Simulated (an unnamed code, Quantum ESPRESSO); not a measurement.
# Screening and band shifts of 1T-SnSSe, 1 layer, part 2 of 5

Wanted: polarisability and gap of 1T-SnSSe, 1 layer against a perpendicular field.

Quantum ESPRESSO 7.5; plane-wave DFT, PBE, SG15 norm-conserving pseudopotentials; geometry and cross-check by the unnamed code with PAW datasets.

So far: The structure; Relaxation with the unnamed code.

## 3. SCF with pw.x: no field

The zero-field run is the reference. tefield and dipfield are on already, so that all runs share k-points and boundary.

Level of this step: plane-wave DFT, PBE, SG15 norm-conserving pseudopotentials (Quantum ESPRESSO 7.5).

Contents of f0.in:

```
&control
  prefix = 'f0'
  outdir = './out'
  pseudo_dir = './pseudo'
  calculation = 'scf'
  tprnfor = .true.
  tefield = .true.
  dipfield = .true.
/
&system
  ibrav = 0
  nat = 3
  ntyp = 3
  ecutwfc = 60
  ecutrho = 240
  occupations = 'smearing'
  smearing = 'fd'
  degauss = 0.004
  edir = 3
  emaxpos = 0.97
  eopreg = 0.04
  eamp = 0.0
/
&electrons
  conv_thr = 1e-09
  mixing_beta = 0.4
  electron_maxstep = 120
  mixing_mode = 'plain'
/
ATOMIC_SPECIES
  Se  78.9710  Se_ONCV_PBE-1.2.upf
  Sn  118.7100  Sn_ONCV_PBE-1.2.upf
  S   32.0600  S_ONCV_PBE-1.2.upf
CELL_PARAMETERS angstrom
  3.78612802745548 0.00000000000000 -0.00000000000000
  -1.89306401372774 3.27888305375671 -0.00000000000000
  -0.00000000000000 -0.00000000000000 19.04787102000000
ATOMIC_POSITIONS crystal
  Se  0.666666666667 0.333333333333 0.420241134621
  Sn  -0.000000000000 -0.000000000000 0.505035019412
  S   0.333333333333 0.666666666667 0.581522942767
K_POINTS automatic
  12 12 1 0 0 0
```

Started as:

```
OMP_NUM_THREADS=1 mpirun -n 4 pw.x -nk 4 -in f0.in > f0.out
```

Output:

```text
Program PWSCF v.7.5 starts
[citation notice left out]

     Parallel version (MPI & OpenMP), running on       4 processor cores
     Number of MPI processes:                 4
     Threads/MPI process:                     1

     MPI processes distributed on     1 nodes
[...]
Current dimensions of program PWSCF are:
     Max number of different atomic species (ntypx) = 10
     Max number of k-points (npk) =  40000
     Max angular momentum in pseudopotentials (lmaxx) =  4
     Presently no symmetry can be used with electric field

     K-points division:     npool     =       4
     Subspace diagonalization in iterative solution of the eigenvalue problem:
     a serial algorithm will be used

     G-vector sticks info
     --------------------
     sticks:   dense  smooth     PW     G-vecs:    dense   smooth      PW
     Sum         847     847    253               100359   100359   17223

     Using Slab Decomposition

     bravais-lattice index     =            0
     lattice parameter (alat)  =       7.1547  a.u.
     unit-cell volume          =    1595.7478 (a.u.)^3
     number of atoms/cell      =            3
     number of atomic types    =            3
     number of electrons       =        26.00
     number of Kohn-Sham states=           17
     kinetic-energy cutoff     =      60.0000  Ry
     charge density cutoff     =     240.0000  Ry
     scf convergence threshold =      1.0E-09
     mixing beta               =       0.4000
     number of iterations used =            8  plain     mixing
     Exchange-correlation= PBE
                           (   1   4   3   4   0   0   0)

     celldm(1)=   7.154745  celldm(2)=   0.000000  celldm(3)=   0.000000
     celldm(4)=   0.000000  celldm(5)=   0.000000  celldm(6)=   0.000000

     crystal axes: (cart. coord. in units of alat)
               a(1) = (   1.000000   0.000000  -0.000000 )
               a(2) = (  -0.500000   0.866025  -0.000000 )
               a(3) = (  -0.000000  -0.000000   5.030963 )

     reciprocal axes: (cart. coord. in units 2 pi/alat)
               b(1) = (  1.000000  0.577350  0.000000 )
               b(2) = (  0.000000  1.154701  0.000000 )
               b(3) = (  0.000000  0.000000  0.198769 )

     PseudoPot. # 1 for Se read from file:
     ./pseudo/Se_ONCV_PBE-1.2.upf
     Pseudo is Norm-conserving, Zval =  6.0
     Generated using ONCVPSP code by D. R. Hamann
     Using radial grid of  602 points,  6 beta functions with:
                l(1) =   0
                l(2) =   0
                l(3) =   1
                l(4) =   1
                l(5) =   2
                l(6) =   2

     PseudoPot. # 2 for Sn read from file:
     ./pseudo/Sn_ONCV_PBE-1.2.upf
     Pseudo is Norm-conserving, Zval = 14.0
     Generated using ONCVPSP code by D. R. Hamann
     Using radial grid of  602 points,  6 beta functions with:
                l(1) =   0
                l(2) =   0
                l(3) =   1
                l(4) =   1
                l(5) =   2
                l(6) =   2

     PseudoPot. # 3 for S  read from file:
     ./pseudo/S_ONCV_PBE-1.2.upf
     Pseudo is Norm-conserving, Zval =  6.0
     Generated using ONCVPSP code by D. R. Hamann
     Using radial grid of  602 points,  4 beta functions with:
                l(1) =   0
                l(2) =   0
                l(3) =   1
                l(4) =   1

     atomic species   valence    mass     pseudopotential
     Se                6.00    78.97100     Se( 1.00)
     Sn               14.00   118.71000     Sn( 1.00)
     S                 6.00    32.06000     S ( 1.00)

     No symmetry found

   Cartesian axes

     site n.     atom                  positions (alat units)
         1        Se     tau(   1) = (   0.5000000   0.2886751   2.1142177  )
         2        Sn     tau(   2) = (   0.0000000  -0.0000000   2.5408126  )
         3        S      tau(   3) = (  -0.0000000   0.5773503   2.9256206  )

     number of k points=    74  Fermi-Dirac smearing, width (Ry)=  0.0040
                       cart. coord. in units 2pi/alat
        k(    1) = (   0.0000000   0.0000000   0.0000000), wk =   0.0138889
        k(    2) = (   0.0000000   0.0962250   0.0000000), wk =   0.0277778
        k(    3) = (   0.0000000   0.1924501   0.0000000), wk =   0.0277778
        k(    4) = (   0.0000000   0.2886751   0.0000000), wk =   0.0277778
        k(    5) = (   0.0000000   0.3849002   0.0000000), wk =   0.0277778
        k(    6) = (   0.0000000   0.4811252   0.0000000), wk =   0.0277778
        k(    7) = (   0.0000000  -0.5773503   0.0000000), wk =   0.0138889
        k(    8) = (   0.0833333   0.0481125   0.0000000), wk =   0.0277778
        k(    9) = (   0.0833333   0.1443376   0.0000000), wk =   0.0277778
        k(   10) = (   0.0833333   0.2405626   0.0000000), wk =   0.0277778
[...]
k(   74) = (  -0.5000000  -0.8660254   0.0000000), wk =   0.0138889

     Dense  grid:   100359 G-vectors     FFT dimensions: (  36,  36, 180)

     Initial potential from superposition of free atoms

     starting charge      25.8851, renormalised to      26.0000

     negative rho (up, down):  1.940E-04 0.000E+00

     Adding external electric field

     Computed dipole along edir(3) :
        Dipole               -0.0185 Ry au,         -0.0469 Debye
        Dipole field         -0.0001 Ry au,

        Potential amp.        0.0100 Ry
        Total length         34.5554 bohr

     Starting wfcs are random

     Self-consistent Calculation

     iteration #  1     ecut=    60.00 Ry     beta= 0.40
     Davidson diagonalization with overlap
     ethr =  1.00E-02,  avg # of iterations = 11.4

     Threshold (ethr) on eigenvalues was too large:
     Diagonalizing with lowered threshold

     Davidson diagonalization with overlap
     ethr =  6.02E-04,  avg # of iterations =  2.8

     negative rho (up, down):  3.557E-05 0.000E+00

     Adding external electric field

     Computed dipole along edir(3) :
        Dipole               -0.0652 Ry au,         -0.1658 Debye
        Dipole field         -0.0005 Ry au,

        Potential amp.        0.0355 Ry
        Total length         34.5554 bohr

     total energy              =    -160.04779443 Ry
     estimated scf accuracy    <       0.14980936 Ry

     iteration #  2     ecut=    60.00 Ry     beta= 0.40
[...]
negative rho (up, down):  1.978E-05 0.000E+00

[...]
Dipole                0.0121 Ry au,          0.0308 Debye
[...]
total energy              =    -160.07848816 Ry
     estimated scf accuracy    <       0.02354195 Ry

     iteration #  3     ecut=    60.00 Ry     beta= 0.40
[...]
negative rho (up, down):  1.237E-05 0.000E+00

[...]
Dipole               -0.1128 Ry au,         -0.2867 Debye
[...]
total energy              =    -160.07997370 Ry
     estimated scf accuracy    <       0.01125288 Ry

     iteration #  4     ecut=    60.00 Ry     beta= 0.40
[...]
negative rho (up, down):  5.252E-06 0.000E+00

[...]
Dipole               -0.0424 Ry au,         -0.1078 Debye
[...]
total energy              =    -160.08135421 Ry
     estimated scf accuracy    <       0.01545983 Ry

     iteration #  5     ecut=    60.00 Ry     beta= 0.40
[...]
negative rho (up, down):  5.452E-08 0.000E+00

[...]
Dipole               -0.0437 Ry au,         -0.1110 Debye
[...]
total energy              =    -160.08279753 Ry
     estimated scf accuracy    <       0.00043817 Ry

     iteration #  6     ecut=    60.00 Ry     beta= 0.40
[...]
Dipole               -0.0457 Ry au,         -0.1161 Debye
[...]
total energy              =    -160.08282450 Ry
     estimated scf accuracy    <       0.00003147 Ry

     iteration #  7     ecut=    60.00 Ry     beta= 0.40
[...]
Dipole               -0.0449 Ry au,         -0.1140 Debye
[...]
total energy              =    -160.08282963 Ry
     estimated scf accuracy    <       0.00000120 Ry

     iteration #  8     ecut=    60.00 Ry     beta= 0.40
[...]
Dipole               -0.0450 Ry au,         -0.1143 Debye
[...]
total energy              =    -160.08282995 Ry
     estimated scf accuracy    <       0.00000012 Ry

     iteration #  9     ecut=    60.00 Ry     beta= 0.40
[...]
Dipole               -0.0449 Ry au,         -0.1142 Debye
[...]
total energy              =    -160.08282998 Ry
     estimated scf accuracy    <       0.00000004 Ry

     iteration # 10     ecut=    60.00 Ry     beta= 0.40
[...]
Dipole               -0.0449 Ry au,         -0.1142 Debye
[...]
total energy              =    -160.08282999 Ry
     estimated scf accuracy    <          9.0E-09 Ry

     iteration # 11     ecut=    60.00 Ry     beta= 0.40
[...]
Dipole               -0.0448 Ry au,         -0.1140 Debye
[...]
End of self-consistent calculation

          k = 0.0000 0.0000 0.0000 ( 12503 PWs)   bands (ev):

   -23.2489 -23.2489 -23.2115 -23.1985 -23.1985 -15.5319 -14.0592  -7.4384
    -3.1289  -2.9645  -2.9645  -2.0725  -2.0725  -0.4291   1.2124   2.7348
     2.7348

          k = 0.0000 0.0962 0.0000 ( 12509 PWs)   bands (ev):

   -23.2516 -23.2459 -23.2094 -23.2006 -23.1985 -15.4635 -14.0119  -7.4602
    -3.4470  -3.1158  -3.0960  -2.5031  -2.0780  -0.0919   1.6313   2.5861
     2.8952

          k = 0.0000 0.1925 0.0000 ( 12479 PWs)   bands (ev):

   -23.2597 -23.2382 -23.2073 -23.2019 -23.1979 -15.2629 -13.8815  -7.5677
    -4.3695  -3.4615  -3.2947  -2.9931  -2.1316   0.1917   1.9705   3.0058
     3.2767

          k = 0.0000 0.2887 0.0000 ( 12525 PWs)   bands (ev):

   -23.2722 -23.2296 -23.2134 -23.1951 -23.1932 -14.9463 -13.7038  -7.8641
    -5.2222  -3.9371  -3.8448  -2.8925  -2.2383  -0.1161   2.1865   3.5875
     3.6536

          k = 0.0000 0.3849 0.0000 ( 12519 PWs)   bands (ev):

   -23.2856 -23.2245 -23.2192 -23.1888 -23.1838 -14.5509 -13.5431  -8.3558
    -5.8594  -4.2718  -4.1686  -2.8088  -2.3556  -0.6111   2.2805   3.6099
     3.8634

          k = 0.0000 0.4811 0.0000 ( 12550 PWs)   bands (ev):

   -23.2958 -23.2232 -23.2228 -23.1821 -23.1769 -14.1553 -13.4804  -8.8214
    -6.2831  -4.3803  -4.3273  -2.7864  -2.4423  -0.9832   2.2359   3.5678
     3.9278

[...]
the Fermi energy is    -1.5658 ev

!    total energy              =    -160.08282999 Ry
     estimated scf accuracy    <          9.4E-10 Ry
     smearing contrib. (-TS)   =      -0.00000104 Ry
     internal energy E=F+TS    =    -160.08282895 Ry

     The total energy is F=E-TS. E is the sum of the following terms:
     one-electron contribution =    -745.31057573 Ry
     hartree contribution      =     375.15695947 Ry
     xc contribution           =     -23.34590174 Ry
     ewald contribution        =     233.41667321 Ry
     electric field correction =       0.00001584 Ry

     convergence has been achieved in  11 iterations

     Forces acting on atoms (cartesian axes, Ry/au):

     atom    1 type  1   force =    -0.00000001    0.00000009   -0.00029824
     atom    2 type  2   force =     0.00000014    0.00000008    0.00010132
     atom    3 type  3   force =    -0.00000013   -0.00000017    0.00019692

     Total force =     0.000371     Total SCF correction =     0.000177
     SCF correction compared to forces is large: reduce conv_thr to get better values

[...]
=------------------------------------------------------------------------------=
   JOB DONE.
=------------------------------------------------------------------------------=
[key lines of the parts left out:]
Dipole field         -0.0004 Ry au,
```

Numbers from this step:

- free energy: -2178.0379 eV
- Fermi energy: -1.566 eV
- dipole along the normal: -0.02373 e·Å
- valence top, on the run's zero: -2.072 eV
- conduction bottom, on the run's zero: -1.116 eV
- gap by band count: 0.9569 eV

The run needed 11 iterations to bring the estimated error under 1e-09 Ry; the largest force on any atom, held or free, is 0.01 eV/Å.

## 4. Potential by pp.x

The vacuum level is read from the electrostatic potential (plot_num = 11), averaged over planes.

Contents of f0.pot.in:

```
&inputpp
  prefix = 'f0'
  outdir = './out'
  filplot = 'f0.pot.dat'
  plot_num = 11
/
```

Started as:

```
OMP_NUM_THREADS=1 mpirun -n 4 pp.x -in f0.pot.in > f0.pot.out
```

This step gave:

| Property | Result |
| --- | --- |
| slope of the potential above | -5.92e-6 eV/Å |
| upper vacuum line continued to the top atoms, over the valence top | 6.420 eV |
| slope of the potential below | -1.72e-5 eV/Å |
| lower vacuum line continued to the bottom atoms, over the valence top | 6.074 eV |
| vacuum level at the upper face over the valence top of the mesh | 6.420 eV |
| vacuum level at the lower face over the valence top of the mesh | 6.074 eV |

The vacuum is flat to 0.1 meV/Å, so its level is well defined. Inside the slab the curve depends on the local part of the pseudopotentials; only the vacuum level has a meaning of its own.

(Part 2 of 5 ends here.)

[Logs are printed without paths, hosts, clocks, repeated set-up lines and the standing remarks that a program may print on its own settings, such as how far it seeks lower states.]

[Hosts, paths, dates, database ids (printed as entryN), source tags and the programs' standing remarks are cut or masked in the printed files.]

[Maps of the electrostatic potential energy from the unnamed code leave out the sawtooth potential of an applied field or a dipole correction, so their vacuum need not be flat; planar profiles and work functions include it.]
